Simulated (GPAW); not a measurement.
## MnO2 (P-3m1): the O K absorption edge

How does the O K edge of MnO2 (P-3m1) move when the bonds are compressed or stretched?

Method: X-ray absorption from dipole matrix elements to empty bands, plane-wave PAW LDA+U, in GPAW 26.7.0.

### 1. Set-up

It takes space group P-3m1 (No. 164, trigonal). The conventional cell has a = 2.857 Å, b = 2.857 Å, c = 4.601 Å, α = 90.00°, β = 90.00°, γ = 120.00°. Mn has 6 O at 1.90 Å nearest. Nearest to O lie 3 Mn at 1.90 Å. Farther neighbours and most contacts between anions are not listed.

### 2. Ground state of the crystal

A plain self-consistent run shows whether there is a gap and which moments survive; both decide the set-up of the core-hole run.

File scf.py:

```python
import numpy as np
from ase import Atoms
from ase.parallel import parprint, paropen
from gpaw import GPAW, PW, FermiDirac, Mixer, MixerDif, setup_paths
from gpaw.test import gen
setup_paths.insert(0, '.')
gen('O', name='nch1s', xcname='LDA', corehole=(1, 0, 0), write_xml=True)
from gpaw.mpi import world
world.barrier()

atoms = Atoms('MnO2',
    cell=[[2.85657818, 0, 0],
     [-1.42828909, 2.47386927, 0],
     [0, 0, 4.60137406]],
    scaled_positions=[[0, 0, 0.5],
     [0.33333333, 0.66666667, 0.70629257],
     [0.66666667, 0.33333333, 0.29370743]],
    magmoms=[4.0, 0.0, 0.0],
    pbc=True)
atoms.calc = calc = GPAW(legacy_gpaw=True, mode=PW(500), xc='LDA', setups={'Mn': ':d,3.9', 1: 'nch1s'},
    kpts={'size': (10, 10, 6), 'gamma': True}, occupations=FermiDirac(0.05),
    charge=0, mixer=MixerDif(0.05, 8, 50), maxiter=150,
    convergence={'density': 0.0001}, txt='scf.txt')
energy = atoms.get_potential_energy() + calc.get_reference_energy()
ef = calc.get_fermi_level()
out = dict(energy=energy, fermi=ef, forces=atoms.get_forces().tolist(), magmoms=atoms.get_magnetic_moments().tolist())
parprint(f'all-electron energy {energy:.4f} eV, Fermi level {ef:.4f} eV')
ev = np.array([[calc.get_eigenvalues(k, s) for k in range(len(calc.get_ibz_k_points()))] for s in range(calc.get_number_of_spins())])
out['homo'], out['lumo'], out['counts'] = ev[ev < ef].max(), ev[ev > ef].min(), sorted(set((ev < ef).sum((0, 2)).tolist()))
out['filled'] = (ev[:, 0] < ef).sum(1).tolist()
import json
with paropen('out.json', 'w') as f:
    json.dump(out, f)
```

Run with:

```bash
$ OMP_NUM_THREADS=1 mpirun -n 2 gpaw python scf.py
```

Numbers of over 12 decimals in the logs are rounded to 6 here.

Output:

```text
Input parameters:
  convergence: {density: 0.0001}
  kpts: {gamma: True,
         size: (10, 10, 6)}
  maxiter: 150
  mixer: {backend: pulay,
          beta: 0.05,
          method: difference,
          nmaxold: 8,
          weight: 50}
  mode: {ecut: 500.0,
         name: pw}
  occupations: {fixmagmom: False,
                name: fermi-dirac,
                width: 0.05}
  setups: {1: nch1s,
           Mn: :d,3.9}

Initialize ...

[... PAW data sets ...]

Reference energy: -35511.288111  # eV

Spin-polarized calculation.
Initial magnetic moment: 4.000000

[... convergence settings ...]
Symmetries present (total): 6
  [... symmetry matrices ...]

600 k-points: 10 x 10 x 6 Monkhorst-Pack grid + [1/20,1/20,1/12]
72 k-points in the irreducible part of the Brillouin zone
       k-points in crystal coordinates                weights
   0:     0.00000000    0.00000000    0.00000000          1/600
   1:     0.00000000    0.00000000    0.16666667          2/600
   2:     0.00000000    0.00000000    0.33333333          2/600
   3:     0.00000000    0.00000000    0.50000000          1/600
   4:     0.10000000    0.00000000   -0.33333333          6/600
   5:     0.10000000    0.00000000   -0.16666667          6/600
   6:     0.10000000    0.00000000    0.00000000          6/600
   7:     0.10000000    0.00000000    0.16666667          6/600
   8:     0.10000000    0.00000000    0.33333333          6/600
   9:     0.10000000    0.00000000    0.50000000          6/600
          ...
  71:     0.50000000    0.50000000    0.50000000          3/600

Wave functions: Plane wave expansion
  Cutoff energy: 500.000 eV
  Number of coefficients (min, max): 810, 838
  Pulay-stress correction: 0.000000 eV/Ang^3 (de/decut=0.000000)
  Using FFTW library
  Wavefunction extrapolation:
    Improved wavefunction reuse through dual PAW basis

Occupation numbers: Fermi-Dirac:
  width: 0.0500  # eV

Eigensolver
   Davidson(niter=2)

Densities:
  Coarse grid: 15*15*24 grid
  Fine grid: 30*30*48 grid
  Total Charge: 0.000000

Density mixing:
  Method: difference
  Backend: pulay
  Linear mixing parameter: 0.05
  old densities: 8
  Width of damping distribution: 1.1
  Damping of long wavelength oscillations: 50

[... Hamiltonian set-up ...]
Number of atoms: 3
Number of atomic orbitals: 21
Number of bands in calculation: 21
Number of valence electrons: 27
Bands to converge: occupied

... initialized

Initializing position-dependent things.

Density initialized from atomic densities
Creating initial wave functions:
  21 bands from LCAO basis set

        O

       Mn
           O

Atomic positions and initial magnetic moments

Positions:
   0 Mn     0.000000    0.000000    2.300687    ( 0.0000,  0.0000,  4.0000)
   1 O     -0.000000    1.649246    3.249916    ( 0.0000,  0.0000,  0.0000)
   2 O      1.428289    0.824623    1.351458    ( 0.0000,  0.0000,  0.0000)

Unit cell:
           periodic     x           y           z      points  spacing
  1. axis:    yes    2.856578    0.000000    0.000000    15     0.1649
  2. axis:    yes   -1.428289    2.473869    0.000000    15     0.1649
  3. axis:    yes    0.000000    0.000000    4.601374    24     0.1917

  Lengths:   2.856578   2.856578   4.601374
  Angles:   90.000000  90.000000 120.000000

Effective grid spacing dv^(1/3) = 0.1819

iter:   1   -25.781667                   +4.0018
iter:   2   -25.710992   -1.09  -1.11    +3.3005
iter:   3   -24.684919   -0.88  -1.16    +3.0175
iter:   4   -24.491239   -2.84  -1.52    +2.9995
iter:   5   -24.854460   -1.58  -1.51    +2.9986
iter:   6   -24.381209   -1.81  -1.45    +2.9998
iter:   7   -24.400861   -2.41  -2.13    +3.0001
iter:   8   -24.361982   -2.95  -2.11    +3.0000
iter:   9   -24.362109   -4.68  -3.29    +3.0000
iter:  10   -24.362550c  -4.85  -3.36    +3.0000
iter:  11   -24.362410c  -5.02  -3.18    +3.0000
iter:  12   -24.362429c  -6.24  -3.93    +3.0000
iter:  13   -24.362410c  -6.14  -3.84    +3.0000
iter:  14   -24.362411c  -7.05  -4.36c   +3.0000
iter:  15   -24.362411c  -7.70c -4.58c   +3.0000

Converged after 15 iterations.

Dipole moment: (-0.000000, 0.000000, 0.000000) |e|*Ang

Total magnetic moment: (0.000000, 0.000000, 3.000000)
Local magnetic moments:
   0 Mn ( 0.000000,  0.000000,  3.117371)
   1 O  ( 0.000000,  0.000000, -0.060362)
   2 O  ( 0.000000,  0.000000, -0.060362)

Energy contributions relative to reference atoms: (reference = -35511.288111)

Kinetic:        +18.906539
Potential:      -19.510497
External:        +0.000000
XC:             -23.808183
Entropy (-ST):   -0.000000
Local:           +0.049730
SIC:             +0.000000
--------------------------
Free energy:    -24.362411
Extrapolated:   -24.362411

Spin contamination: 0.203190 electrons
Showing only first 2 kpts
                      Up                     Down
 Kpt  Band  Eigenvalues  Occupancy  Eigenvalues  Occupancy
  0    11      2.13087    1.00000      2.62349    1.00000
  0    12      2.42030    1.00000      5.90981    0.00000
  0    13      2.42030    1.00000      5.91079    0.00000
  0    14      2.70261    1.00000      7.39805    0.00000

  1    11      1.93137    1.00000      2.32672    1.00000
  1    12      2.41392    1.00000      5.90754    0.00000
  1    13      2.41393    1.00000      5.90852    0.00000
  1    14      2.71205    1.00000      7.41995    0.00000

Fermi level: 4.02899

Gap: 1.930 eV
Transition (v -> c):
  (s=0, k=15, n=14, [0.20, 0.00, -0.17]) -> (s=0, k=26, n=15, [0.30, 0.00, -0.33])
Direct/indirect transitions are different
Direct gap: 2.132 eV
Transition at: (s=0, k=26, n=14, [0.30, 0.00, -0.33])

Forces in eV/Ang:
  0 Mn    0.00000    0.00000   -0.00000
  1 O     0.00000    0.00000   -0.19495
  2 O     0.00000    0.00000    0.19495
Scalar-relativistic atomic LDA calculation for O (Oxygen, Z=8)
Core hole in 1s state (1s occupation: 2.0)
300 radial gridpoints.
|------------------------------------------------|
|------------------------------------------------|
[... the atom generator's iteration count ...]

Energy contributions:
-------------------------
Kinetic:      +74.266897
XC:            -7.772280
Potential:   -141.018865
-------------------------
Total:        -74.524248

state      eigenvalue         ekin         rmax
-----------------------------------------------
1s^2.0 :   -18.772897    28.821965        0.130
2s^2.0 :    -0.872866     3.204810        0.874
2p^4.0 :    -0.337925     2.553337        0.813
-----------------------------------------------
(units: Bohr and Hartree)

Generating PAW setup
Kinetic energy of the core from tauc = 57.689706
Cutoffs:
rc(s)=1.300
rc(p)=1.130
rc(d)=1.170
rc(vbar)=1.300
rc(comp)=1.260
rc(nct)=1.300

Kinetic energy of the core states: 57.643930
Charge: 0.0
Core electrons: 2.0
Valence electrons: 6.0
Pseudo-core charge: 0.000776
Shape function alpha=6.299
Pseudo-electron charge 5.666261
state    eigenvalue         norm
--------------------------------
2s(2) :    -0.872866     1.079797
*s    :     0.127134
2p(4) :    -0.337925     0.876472
*p    :     0.662075
*d    :     0.000000
--------------------------------

Diagonalizing with gridspacing h=0.050

state   all-electron     PAW
-------------------------------
2s:      -0.872866    -0.873954
2p:      -0.337925    -0.341740
*d:                    0.050276
*f:                    0.077289
-------------------------------
all-electron energy -35535.6505 eV, Fermi level 4.0290 eV
```

The job ended after 20 s (2 MPI ranks of Arm Neoverse V2, shared host; peak memory 0.21 GiB).

The mesh shows a gap of 1.93 eV, so the hole is first treated in a charged cell, without the excited electron.

Site moments (μB): 3.12, -0.06, -0.06.

### 3. Reference energy of the supercell

The photon energy needs a difference of total energies, so the cell and mesh of the coming hole run are first run without a hole.

scf.py, as its differences from that of step 2:

```diff
@@ -10,13 +10,22 @@
 
-atoms = Atoms('MnO2',
-    cell=[[2.85657818, 0, 0],
-     [-1.42828909, 2.47386927, 0],
-     [0, 0, 4.60137406]],
-    scaled_positions=[[0, 0, 0.5],
-     [0.33333333, 0.66666667, 0.70629257],
-     [0.66666667, 0.33333333, 0.29370743]],
-    magmoms=[4.0, 0.0, 0.0],
+atoms = Atoms('Mn4O8',
+    cell=[[-1.42828909, -2.47386927, -4.60137406],
+     [1.42828909, 2.47386927, -4.60137406],
+     [5.71315636, 0, 0]],
+    scaled_positions=[[0.75, 0.75, 0],
+     [0.25, 0.25, 0],
+     [0.75, 0.75, 0.5],
+     [0.25, 0.25, 0.5],
+     [0.31352038, 0.98018705, 0.83333333],
+     [0.81352038, 0.48018705, 0.83333333],
+     [0.31352038, 0.98018705, 0.33333333],
+     [0.81352038, 0.48018705, 0.33333333],
+     [0.68647962, 0.01981295, 0.16666667],
+     [0.18647962, 0.51981295, 0.16666667],
+     [0.68647962, 0.01981295, 0.66666667],
+     [0.18647962, 0.51981295, 0.66666667]],
+    magmoms=[4.0, 4.0, 4.0, 4.0, 0.0, 0.0, 0.0, 0.0, 0.0, 0.0, 0.0, 0.0],
     pbc=True)
-atoms.calc = calc = GPAW(legacy_gpaw=True, mode=PW(500), xc='LDA', setups={'Mn': ':d,3.9', 1: 'nch1s'},
-    kpts={'size': (10, 10, 6), 'gamma': True}, occupations=FermiDirac(0.05),
+atoms.calc = calc = GPAW(legacy_gpaw=True, mode=PW(500), xc='LDA', setups={'Mn': ':d,3.9', 4: 'nch1s'},
+    kpts={'size': (3, 3, 3), 'gamma': True}, occupations=FermiDirac(0.02),
     charge=0, mixer=MixerDif(0.05, 8, 50), maxiter=150,
```

Output:

```text
Input parameters:
  convergence: {density: 0.0001}
  kpts: {gamma: True,
         size: (3, 3, 3)}
  maxiter: 150
  mixer: {backend: pulay,
          beta: 0.05,
          method: difference,
          nmaxold: 8,
          weight: 50}
  mode: {ecut: 500.0,
         name: pw}
  occupations: {fixmagmom: False,
                name: fermi-dirac,
                width: 0.02}
  setups: {4: nch1s,
           Mn: :d,3.9}

[...]
2s(2) :    -0.872866     1.079797
*s    :     0.127134
2p(4) :    -0.337925     0.876472
*p    :     0.662075
*d    :     0.000000
--------------------------------

Diagonalizing with gridspacing h=0.050

state   all-electron     PAW
-------------------------------
2s:      -0.872866    -0.873954
2p:      -0.337925    -0.341740
*d:                    0.050276
*f:                    0.077289
-------------------------------
all-electron energy -142142.6032 eV, Fermi level 3.7085 eV
[key lines of the parts left out:]
Converged after 23 iterations.
Dipole moment: (0.000000, 0.000000, -0.000000) |e|*Ang
Free energy:    -97.450719
Fermi level: 3.70853
```

Elapsed: 2.3 min, on 2 MPI ranks; peak memory 0.41 GiB; 4.7 min of CPU time.

Reference energy: -142142.603 eV with the cores included.

(Part 1 of 3 ends here.)

[Banner, clock and machine lines of the logs are left out without a mark of their own.]

[Logs are printed without paths, hosts, clocks, repeated set-up lines and the standing remarks that a program may print on its own settings, such as how far it seeks lower states.]

[Hosts, paths, dates, database ids (printed as entryN), source tags and the programs' standing remarks are cut or masked in the printed files.]

[Lists of maxima count a maximum above −3 eV only where it reaches 4 % of the highest in the window and stands out from its surroundings by 2 % of it (1.5 % where it reaches 55 %); shoulders and weaker maxima are passed over, and of the rest the first, up to two pre-edge ones and the few strongest are named.]
